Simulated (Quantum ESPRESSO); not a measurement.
# Ag: work function by face, part 3 of 5

Aim: the work function of the low-index faces of Ag, their order, and how far the functional matters.

Quantum ESPRESSO 7.5; plane-wave DFT, PBE, PseudoDojo norm-conserving pseudopotentials.

So far. Step 2 (Relaxation with pw.x of (111), PBE): The relaxation lowers the energy by 3 meV an atom. On the free atoms the largest force ends at 0.016 eV/Å. Step 6 (Electrostatic potential of (111)): On (111) the work function under PBEsol lies +0.14 eV from PBE's.

## 7. Relaxing the ions of (100), PBE

Level of this step: plane-wave DFT, PBE, GBRV ultrasoft pseudopotentials (Quantum ESPRESSO 7.5).

Input file 100.relax.in:

```
&control
  prefix = '100.relax'
  outdir = './out'
  pseudo_dir = './pseudo'
  nstep = 40
  forc_conv_thr = 0.001
  calculation = 'relax'
/
&system
  ibrav = 0
  nat = 5
  ntyp = 1
  ecutwfc = 40
  ecutrho = 200
  occupations = 'smearing'
  smearing = 'mv'
  degauss = 0.02
/
&electrons
  conv_thr = 1e-07
  mixing_beta = 0.4
  electron_maxstep = 120
  mixing_mode = 'local-TF'
/
&ions
/
ATOMIC_SPECIES
  Ag  107.8682  ag_pbe_v1.4.uspp.F.UPF
CELL_PARAMETERS angstrom
  2.89206673505298 0.00000000000000 0.00000000000000
  0.00000000000000 2.89206673505298 0.00000000000000
  0.00000000000000 0.00000000000000 24.18000000000000
ATOMIC_POSITIONS crystal
  Ag  0.000000000000 0.000000000000 0.330851943755
  Ag  0.500000000000 0.500000000000 0.415425971878
  Ag  0.000000000000 0.000000000000 0.500000000000 0 0 0
  Ag  0.500000000000 0.500000000000 0.584574028122
  Ag  0.000000000000 0.000000000000 0.669148056245
K_POINTS automatic
  10 10 1 0 0 0
```

Launch:

```bash
$ OMP_NUM_THREADS=1 mpirun -n 4 pw.x -nk 4 -in 100.relax.in > 100.relax.out
```

The program printed:

```text
[banner, memory and clock lines left out]
Program PWSCF v.7.5 starts
[citation notice left out]

[...]
Message from routine setup:
[...]
bravais-lattice index     =            0
     lattice parameter (alat)  =       5.4652  a.u.
     unit-cell volume          =    1364.8016 (a.u.)^3
     number of atoms/cell      =            5
     number of atomic types    =            1
     number of electrons       =        95.00
     number of Kohn-Sham states=           58
     kinetic-energy cutoff     =      40.0000  Ry
     charge density cutoff     =     200.0000  Ry
     scf convergence threshold =      1.0E-07
     mixing beta               =       0.4000
     number of iterations used =            8  local-TF  mixing
     energy convergence thresh.=      1.0E-04
     force convergence thresh. =      1.0E-03
     Exchange-correlation=  SLA  PW   PBX  PBC
                           (   1   4   3   4   0   0   0)
     nstep                     =           40

[...]
PseudoPot. # 1 for Ag read from file:
     ./pseudo/ag_pbe_v1.4.uspp.F.UPF
     Pseudo is Ultrasoft + core correction, Zval = 19.0
     Generated by new atomic code, or converted to UPF format
     Using radial grid of  887 points,  6 beta functions with:
                l(1) =   0
                l(2) =   0
                l(3) =   1
                l(4) =   1
                l(5) =   2
                l(6) =   2
     Q(r) pseudized with  6 coefficients,  rinner =    1.300   1.300   1.300
                                                       1.300   1.300

     atomic species   valence    mass     pseudopotential
     Ag               19.00   107.86820     Ag( 1.00)

     16 Sym. Ops., with inversion, found

[...]
number of k points=    21  Marzari-Vanderbilt smearing, width (Ry)=  0.0200
[...]
Dense  grid:    65341 G-vectors     FFT dimensions: (  25,  25, 216)

     Smooth grid:    46535 G-vectors     FFT dimensions: (  24,  24, 192)

     Initial potential from superposition of free atoms

     starting charge      92.4998, renormalised to      95.0000

     negative rho (up, down):  3.379E-03 0.000E+00
     Starting wfcs are   65 randomized atomic wfcs

     per-process dynamical memory:    75.8 Mb

     Self-consistent Calculation

     iteration #  1     ecut=    40.00 Ry     beta= 0.40
     Davidson diagonalization with overlap
     ethr =  1.00E-02,  avg # of iterations =  6.3

     negative rho (up, down):  3.374E-02 0.000E+00

     total energy              =   -1478.04856402 Ry
     estimated scf accuracy    <       7.90946220 Ry

     iteration #  2     ecut=    40.00 Ry     beta= 0.40
[...]
negative rho (up, down):  5.108E-02 0.000E+00

[...]
total energy              =   -1477.80238836 Ry
     estimated scf accuracy    <       1.64553651 Ry

     iteration #  3     ecut=    40.00 Ry     beta= 0.40
[...]
negative rho (up, down):  4.914E-02 0.000E+00

[...]
total energy              =   -1478.04627098 Ry
     estimated scf accuracy    <       0.02737513 Ry

     iteration #  4     ecut=    40.00 Ry     beta= 0.40
[...]
negative rho (up, down):  4.211E-02 0.000E+00

[...]
total energy              =   -1478.04386232 Ry
     estimated scf accuracy    <       0.01379181 Ry

     iteration #  5     ecut=    40.00 Ry     beta= 0.40
[...]
negative rho (up, down):  3.974E-02 0.000E+00

[...]
total energy              =   -1478.04403811 Ry
     estimated scf accuracy    <       0.00523578 Ry

     iteration #  6     ecut=    40.00 Ry     beta= 0.40
[...]
negative rho (up, down):  2.624E-02 0.000E+00

[...]
total energy              =   -1478.04192578 Ry
     estimated scf accuracy    <       0.00474275 Ry

[...]
iteration # 11     ecut=    40.00 Ry     beta= 0.40
[...]
negative rho (up, down):  2.613E-03 0.000E+00

[...]
total energy              =   -1478.04028287 Ry
     estimated scf accuracy    <       0.00001939 Ry

     iteration # 12     ecut=    40.00 Ry     beta= 0.40
[...]
negative rho (up, down):  2.764E-03 0.000E+00

[...]
total energy              =   -1478.04028445 Ry
     estimated scf accuracy    <       0.00000301 Ry

     iteration # 13     ecut=    40.00 Ry     beta= 0.40
[...]
negative rho (up, down):  2.792E-03 0.000E+00

[...]
total energy              =   -1478.04028473 Ry
     estimated scf accuracy    <       0.00000021 Ry

     iteration # 14     ecut=    40.00 Ry     beta= 0.40
[...]
negative rho (up, down):  2.753E-03 0.000E+00

[...]
End of self-consistent calculation

          k = 0.0000 0.0000 0.0000 (  5907 PWs)   bands (ev):

   -87.0935 -87.0920 -87.0485 -86.8053 -86.8053 -50.6072 -50.5699 -50.5336
   -50.5336 -50.5254 -50.5254 -50.4946 -50.4690 -50.4690 -50.2709 -50.2709
   -50.2466 -50.2466 -50.2466 -50.2466  -2.5040  -1.6181  -1.3590  -1.2486
    -0.9397  -0.9124  -0.7257  -0.4893  -0.1372   0.0723   0.2706   0.2706
     0.6569   0.6569   0.9299   1.0819   1.2192   1.2192   1.2330   1.3105
     1.4119   1.6905   1.7298   1.7298   1.8848   1.9456   2.0633   2.0633
     3.0011   5.0530   6.2584   8.2809   8.8780   9.6156  11.0550  12.1122
    14.2741  14.3725

          k = 0.0000 0.1000 0.0000 (  5891 PWs)   bands (ev):

   -87.0928 -87.0914 -87.0481 -86.8047 -86.8047 -50.6049 -50.5719 -50.5404
   -50.5365 -50.5321 -50.5247 -50.4926 -50.4758 -50.4689 -50.2703 -50.2703
   -50.2543 -50.2543 -50.2460 -50.2459  -2.3070  -1.4614  -1.2662  -1.1352
    -0.8877  -0.7639  -0.6437  -0.3737  -0.0820   0.1425   0.2447   0.3036
     0.4995   0.6303   0.8509   1.0662   1.1064   1.1746   1.2014   1.2329
     1.4914   1.4923   1.7494   1.7967   1.8239   1.8688   1.9125   2.0767
     3.3732   5.3693   6.6674   8.4606   9.0745   9.7855  11.2424  12.2423
    14.3210  14.5317

[...]
the Fermi energy is     4.9987 ev

!    total energy              =   -1478.04028473 Ry
     estimated scf accuracy    <       0.00000004 Ry
     smearing contrib. (-TS)   =      -0.00088996 Ry
     internal energy E=F+TS    =   -1478.03939477 Ry

     The total energy is F=E-TS. E is the sum of the following terms:
     one-electron contribution =  -10460.70759409 Ry
     hartree contribution      =    5236.00679814 Ry
     xc contribution           =    -144.85240564 Ry
     ewald contribution        =    3891.51380683 Ry

     convergence has been achieved in  14 iterations

     negative rho (up, down):  2.753E-03 0.000E+00

     Forces acting on atoms (cartesian axes, Ry/au):

     atom    1 type  1   force =     0.00000000    0.00000000   -0.00359456
     atom    2 type  1   force =     0.00000000    0.00000000   -0.00475794
     atom    3 type  1   force =     0.00000000    0.00000000    0.00000000
     atom    4 type  1   force =     0.00000000    0.00000000    0.00475794
     atom    5 type  1   force =     0.00000000    0.00000000    0.00359456

     Total force =     0.008433     Total SCF correction =     0.000570

     BFGS Geometry Optimization
     Energy error            =      7.1E-05 Ry
     Gradient error          =      4.8E-03 Ry/Bohr

     number of scf cycles    =   1
     number of bfgs steps    =   0

     energy             new  =   -1478.0402847296 Ry

     new trust radius        =       0.0047579413 bohr
     new conv_thr            =       0.0000001000 Ry

ATOMIC_POSITIONS (crystal)
Ag               0.0000000000        0.0000000000        0.3307732772
Ag               0.5000000000        0.5000000000        0.4153218447
Ag               0.0000000000        0.0000000000        0.5000000000    0   0   0
Ag               0.5000000000        0.5000000000        0.5846781553
Ag               0.0000000000        0.0000000000        0.6692267228

[...]
NEW-OLD atomic charge density approx. for the potential

     negative rho (up, down):  2.732E-03 0.000E+00

     per-process dynamical memory:    96.9 Mb

[...]
!    total energy              =   -1478.04035414 Ry
[...]
Total force =     0.007960     Total SCF correction =     0.000555
[...]
number of bfgs steps    =   1
[...]
energy             new  =   -1478.0403541450 Ry
[...]
WARNING: bfgs curvature condition failed, Theta= 0.849
     new trust radius        =       0.0052337354 bohr
[...]
!    total energy              =   -1478.04042887 Ry
[...]
Total force =     0.007683     Total SCF correction =     0.000081
[...]
number of bfgs steps    =   2
[...]
energy             new  =   -1478.0404288683 Ry
[...]
new trust radius        =       0.0078506032 bohr
[...]
!    total energy              =   -1478.04053828 Ry
[...]
Total force =     0.007162     Total SCF correction =     0.000048
[...]
number of bfgs steps    =   3
[...]
energy             new  =   -1478.0405382820 Ry
[...]
new trust radius        =       0.0117759047 bohr
[...]
!    total energy              =   -1478.04069352 Ry
[...]
!    total energy              =   -1478.04113022 Ry
[...]
Total force =     0.004958     Total SCF correction =     0.000145
[...]
number of bfgs steps    =   6
[...]
energy             new  =   -1478.0411302209 Ry
[...]
new trust radius        =       0.0397436785 bohr
[...]
Self-consistent Calculation

     iteration #  1     ecut=    40.00 Ry     beta= 0.40
     Davidson diagonalization with overlap
     ethr =  1.00E-06,  avg # of iterations =  6.7

     negative rho (up, down):  3.112E-03 0.000E+00

     total energy              =   -1478.04198864 Ry
     estimated scf accuracy    <       0.01299463 Ry

[...]
iteration # 11     ecut=    40.00 Ry     beta= 0.40
[...]
negative rho (up, down):  2.671E-03 0.000E+00

[...]
End of self-consistent calculation

          k = 0.0000 0.0000 0.0000 (  5907 PWs)   bands (ev):

   -87.0615 -87.0609 -86.9881 -86.8070 -86.8070 -50.5608 -50.5381 -50.4980
   -50.4980 -50.4942 -50.4942 -50.4443 -50.4119 -50.4119 -50.2722 -50.2718
   -50.2481 -50.2481 -50.2481 -50.2481  -2.3881  -1.5835  -1.2524  -1.1539
    -0.9125  -0.8943  -0.7084  -0.4701  -0.1268   0.0629   0.3648   0.3648
     0.6875   0.6875   0.9304   1.0442   1.2436   1.2436   1.3020   1.3126
     1.4415   1.7123   1.7449   1.7449   1.8909   1.9488   2.0562   2.0562
     2.9494   5.0111   6.1784   8.2752   8.8758   9.6150  11.0815  12.0471
    14.0822  14.4124

          k = 0.0000 0.1000 0.0000 (  5891 PWs)   bands (ev):

   -87.0609 -87.0604 -86.9876 -86.8065 -86.8065 -50.5587 -50.5386 -50.5057
   -50.5044 -50.4969 -50.4935 -50.4431 -50.4191 -50.4115 -50.2715 -50.2714
   -50.2558 -50.2558 -50.2475 -50.2475  -2.1911  -1.4222  -1.1623  -1.0389
    -0.8644  -0.7411  -0.6227  -0.3528  -0.0627   0.1357   0.3203   0.3982
     0.5174   0.6722   0.8509   1.0873   1.1027   1.2010   1.2230   1.2635
     1.5066   1.5276   1.7403   1.8063   1.8308   1.8758   1.9159   2.0688
     3.3280   5.3236   6.5853   8.4545   9.0711   9.7825  11.2671  12.1715
    14.1848  14.5678

[...]
-87.0506 -87.0506 -86.9785 -86.7969 -86.7969 -50.5717 -50.5705 -50.5668
```

Elapsed: 6.8 min, on 4 MPI ranks of Arm Neoverse V2, shared host; peak memory 0.63 GiB.

Relaxation path:

```tsv
step	energy less that of the first step (eV)	largest force (eV/Å)
1	0.0000	0.1223
2	-0.0009	0.1107
3	-0.0020	0.1016
4	-0.0035	0.0970
5	-0.0056	0.0978
6	-0.0083	0.0963
7	-0.0115	0.0900
8	-0.0145	0.0784
9	-0.0160	0.0694
10	-0.0163	0.0659
11	-0.0168	0.0482
12	-0.0173	0.0090
```

The atoms that moved most (Å):

```tsv
atom	dx	dy	dz	length
Ag5	0.000	0.000	0.103	0.103
Ag1	0.000	0.000	-0.103	0.103
Ag4	0.000	0.000	0.072	0.072
Ag2	0.000	0.000	-0.072	0.072
```

The relaxation lowers the energy by 3 meV an atom. On the free atoms the largest force ends at 0.009 eV/Å.

This step gave:

| Property | Result |
| --- | --- |
| free energy | -20109.7798 eV |
| Fermi energy | 4.986 eV |

## 8. Ground state of (100), PBE

Level of this step: plane-wave DFT, PBE, PseudoDojo norm-conserving pseudopotentials (Quantum ESPRESSO 7.5).

Input file 100.pbe.in:

```
&control
  prefix = '100.pbe'
  outdir = './out'
  pseudo_dir = './pseudo'
  calculation = 'scf'
  tprnfor = .true.
/
&system
  ibrav = 0
  nat = 5
  ntyp = 1
  ecutwfc = 74
  ecutrho = 296
  occupations = 'smearing'
  smearing = 'mv'
  degauss = 0.02
/
&electrons
  conv_thr = 1e-07
  mixing_beta = 0.4
  electron_maxstep = 120
  mixing_mode = 'local-TF'
/
ATOMIC_SPECIES
  Ag  107.8682  Ag.dojo-sr-pbe-0.4.1-standard.upf
CELL_PARAMETERS angstrom
  2.89206673505298 0.00000000000000 0.00000000000000
  0.00000000000000 2.89206673505298 0.00000000000000
  0.00000000000000 0.00000000000000 24.18000000000000
ATOMIC_POSITIONS crystal
  Ag  0.000000000000 0.000000000000 0.326602437500
  Ag  0.500000000000 0.500000000000 0.412437775000
  Ag  0.000000000000 0.000000000000 0.500000000000
  Ag  0.500000000000 0.500000000000 0.587562225000
  Ag  0.000000000000 0.000000000000 0.673397562500
K_POINTS automatic
  10 10 1 0 0 0
```

Launch:

```bash
$ OMP_NUM_THREADS=1 mpirun -n 4 pw.x -nk 4 -in 100.pbe.in > 100.pbe.out
```

The program printed:

```text
[banner, memory and clock lines left out]
Program PWSCF v.7.5 starts
[citation notice left out]

[...]
Message from routine setup:
[...]
bravais-lattice index     =            0
     lattice parameter (alat)  =       5.4652  a.u.
     unit-cell volume          =    1364.8016 (a.u.)^3
     number of atoms/cell      =            5
     number of atomic types    =            1
     number of electrons       =        95.00
     number of Kohn-Sham states=           58
     kinetic-energy cutoff     =      74.0000  Ry
     charge density cutoff     =     296.0000  Ry
     scf convergence threshold =      1.0E-07
     mixing beta               =       0.4000
     number of iterations used =            8  local-TF  mixing
     Exchange-correlation= PBE
                           (   1   4   3   4   0   0   0)

[...]
PseudoPot. # 1 for Ag read from file:
     ./pseudo/Ag.dojo-sr-pbe-0.4.1-standard.upf
     Pseudo is Norm-conserving + core correction, Zval = 19.0
     Generated using ONCVPSP code by D. R. Hamann
     Using radial grid of 1538 points,  6 beta functions with:
                l(1) =   0
                l(2) =   0
                l(3) =   1
                l(4) =   1
                l(5) =   2
                l(6) =   2

     atomic species   valence    mass     pseudopotential
     Ag               19.00   107.86820     Ag( 1.00)

     16 Sym. Ops., with inversion, found

[...]
number of k points=    21  Marzari-Vanderbilt smearing, width (Ry)=  0.0200
[...]
Dense  grid:   117155 G-vectors     FFT dimensions: (  30,  30, 256)

     Initial potential from superposition of free atoms

     starting charge      94.9977, renormalised to      95.0000

     negative rho (up, down):  9.723E-06 0.000E+00
     Starting wfcs are   50 randomized atomic wfcs +    8 random wfcs

     per-process dynamical memory:   161.2 Mb

     Self-consistent Calculation

     iteration #  1     ecut=    74.00 Ry     beta= 0.40
     Davidson diagonalization with overlap
     ethr =  1.00E-02,  avg # of iterations =  7.0

     Threshold (ethr) on eigenvalues was too large:
     Diagonalizing with lowered threshold

     Davidson diagonalization with overlap
     ethr =  2.79E-04,  avg # of iterations =  2.8

     negative rho (up, down):  1.948E-08 0.000E+00

     total energy              =   -1550.13320948 Ry
     estimated scf accuracy    <       0.27332233 Ry

     iteration #  2     ecut=    74.00 Ry     beta= 0.40
[...]
total energy              =   -1550.10473502 Ry
     estimated scf accuracy    <       0.09425026 Ry

     iteration #  3     ecut=    74.00 Ry     beta= 0.40
[...]
total energy              =   -1550.11962314 Ry
     estimated scf accuracy    <       0.00671070 Ry

     iteration #  4     ecut=    74.00 Ry     beta= 0.40
[...]
total energy              =   -1550.11997898 Ry
     estimated scf accuracy    <       0.00110467 Ry

     iteration #  5     ecut=    74.00 Ry     beta= 0.40
[...]
total energy              =   -1550.11987831 Ry
     estimated scf accuracy    <       0.00039072 Ry

     iteration #  6     ecut=    74.00 Ry     beta= 0.40
[...]
total energy              =   -1550.11990687 Ry
     estimated scf accuracy    <       0.00011923 Ry

     iteration #  7     ecut=    74.00 Ry     beta= 0.40
[...]
total energy              =   -1550.11992256 Ry
     estimated scf accuracy    <       0.00004924 Ry

     iteration #  8     ecut=    74.00 Ry     beta= 0.40
[...]
total energy              =   -1550.11993345 Ry
     estimated scf accuracy    <       0.00000971 Ry

     iteration #  9     ecut=    74.00 Ry     beta= 0.40
[...]
total energy              =   -1550.11994207 Ry
     estimated scf accuracy    <       0.00000371 Ry

     iteration # 10     ecut=    74.00 Ry     beta= 0.40
[...]
total energy              =   -1550.11994383 Ry
     estimated scf accuracy    <       0.00000033 Ry

     iteration # 11     ecut=    74.00 Ry     beta= 0.40
[...]
End of self-consistent calculation

          k = 0.0000 0.0000 0.0000 ( 14765 PWs)   bands (ev):

   -87.0216 -87.0212 -86.9502 -86.7755 -86.7755 -50.5202 -50.4979 -50.4590
   -50.4590 -50.4555 -50.4555 -50.4069 -50.3751 -50.3751 -50.2417 -50.2414
   -50.2180 -50.2180 -50.2180 -50.2180  -2.3006  -1.5069  -1.1727  -1.0776
    -0.8417  -0.8248  -0.6528  -0.4213  -0.1001   0.0850   0.4412   0.4412
     0.7595   0.7595   0.9406   1.0589   1.2956   1.2956   1.3151   1.3792
     1.5035   1.7592   1.7741   1.7741   1.9225   1.9776   2.0777   2.0777
     2.9476   5.0036   6.1610   8.8582   9.3111  10.0117  11.5602  12.2776
    14.2912  14.7546

          k = 0.0000 0.1000 0.0000 ( 14765 PWs)   bands (ev):

   -87.0210 -87.0206 -86.9497 -86.7749 -86.7749 -50.5179 -50.4984 -50.4668
   -50.4655 -50.4580 -50.4547 -50.4059 -50.3826 -50.3748 -50.2411 -50.2409
   -50.2259 -50.2258 -50.2175 -50.2175  -2.1038  -1.3447  -1.0840  -0.9617
    -0.7940  -0.6705  -0.5652  -0.3019  -0.0315   0.1588   0.3884   0.4742
     0.5757   0.7462   0.8750   1.1002   1.1660   1.2398   1.2527   1.3293
     1.5593   1.5738   1.7617   1.8368   1.8618   1.9004   1.9422   2.0897
     3.3278   5.3147   6.5698   9.0345   9.5050  10.1752  11.7412  12.3942
    14.3976  14.8115

[...]
the Fermi energy is     5.0189 ev

!    total energy              =   -1550.11994409 Ry
     estimated scf accuracy    <       0.00000007 Ry
     smearing contrib. (-TS)   =      -0.00104505 Ry
     internal energy E=F+TS    =   -1550.11889904 Ry

     The total energy is F=E-TS. E is the sum of the following terms:
     one-electron contribution =  -10082.21731003 Ry
     hartree contribution      =    5052.10935775 Ry
     xc contribution           =    -231.50142707 Ry
     ewald contribution        =    3711.49048032 Ry

     convergence has been achieved in  11 iterations

     Forces acting on atoms (cartesian axes, Ry/au):

     atom    1 type  1   force =     0.00000000    0.00000000    0.00038574
     atom    2 type  1   force =     0.00000000    0.00000000    0.00043155
     atom    3 type  1   force =     0.00000000    0.00000000    0.00000000
     atom    4 type  1   force =     0.00000000    0.00000000   -0.00043155
     atom    5 type  1   force =     0.00000000    0.00000000   -0.00038574

     Total force =     0.000819     Total SCF correction =     0.001125
     SCF correction compared to forces is large: reduce conv_thr to get better values

[...]
```

It took 83 s on 4 MPI ranks; peak memory 0.95 GiB.

Numbers from this step:

* free energy: -21090.4563 eV
* Fermi energy: 5.019 eV

## 9. Potential by pp.x of (100)

Input file 100.pbe.pot.in:

```
&inputpp
  prefix = '100.pbe'
  outdir = './out'
  filplot = '100.pbe.pot.dat'
  plot_num = 11
/
```

Launch:

```bash
$ OMP_NUM_THREADS=1 mpirun -n 4 pp.x -in 100.pbe.pot.in > 100.pbe.pot.out
```

The program printed:

```text
[banner, memory and clock lines left out]
Program POST-PROC v.7.5 starts
[citation notice left out]

[...]
./out/100.pbe.save/

[...]
Calling punch_plot, plot_num =  11
     Writing data to file  100.pbe.pot.dat
     Message from routine chdens:
     namelist plot not found or invalid, exiting
```

The job ended after 0.72 s (4 MPI ranks; peak memory 0.12 GiB).

This step gave:

```
work function of the upper face                                       : 4.130 eV
slope of the potential above                                          : 1.98e-4 eV/Å
upper vacuum line continued to the top atoms, over the Fermi level    : 4.129 eV
work function of the lower face                                       : 4.130 eV
slope of the potential below                                          : -1.43e-4 eV/Å
lower vacuum line continued to the bottom atoms, over the Fermi level : 4.130 eV
```

The potential energy, planar mean oscillates, so the rows of the table below give means over windows of 2.08 Å about each position, cut where the curve ends. Its maxima inside the range that stand out by 2 % of the span (Å: eV): 9.0: -0.660, 11.1: -0.309, 13.1: -0.309, 15.2: -0.660. Its minima: 7.9: -24.6, 10.0: -24.7, 12.1: -24.7, 14.2: -24.7, 16.2: -24.6.

Electrostatic potential energy of an electron; zero at the Fermi level. Table of potential energy, planar mean by z; means over each step:

```tsv
z (Å)	potential energy, planar mean (eV)
1.04	4.13
3.12	4.13
5.20	4.03
7.28	-8.31
9.36	-10.7
11.44	-10.3
13.52	-10.3
15.60	-10.7
17.68	0.836
19.76	4.12
21.84	4.13
23.92	4.13
```

(Part 3 of 5 ends here.)

[Logs are printed without paths, hosts, clocks, repeated set-up lines and the standing remarks that a program may print on its own settings, such as how far it seeks lower states.]

[Hosts, paths, dates, database ids (printed as entryN), source tags and the programs' standing remarks are cut or masked in the printed files.]

[Maps of the electrostatic potential energy from the unnamed code leave out the sawtooth potential of an applied field or a dipole correction, so their vacuum need not be flat; planar profiles and work functions include it.]
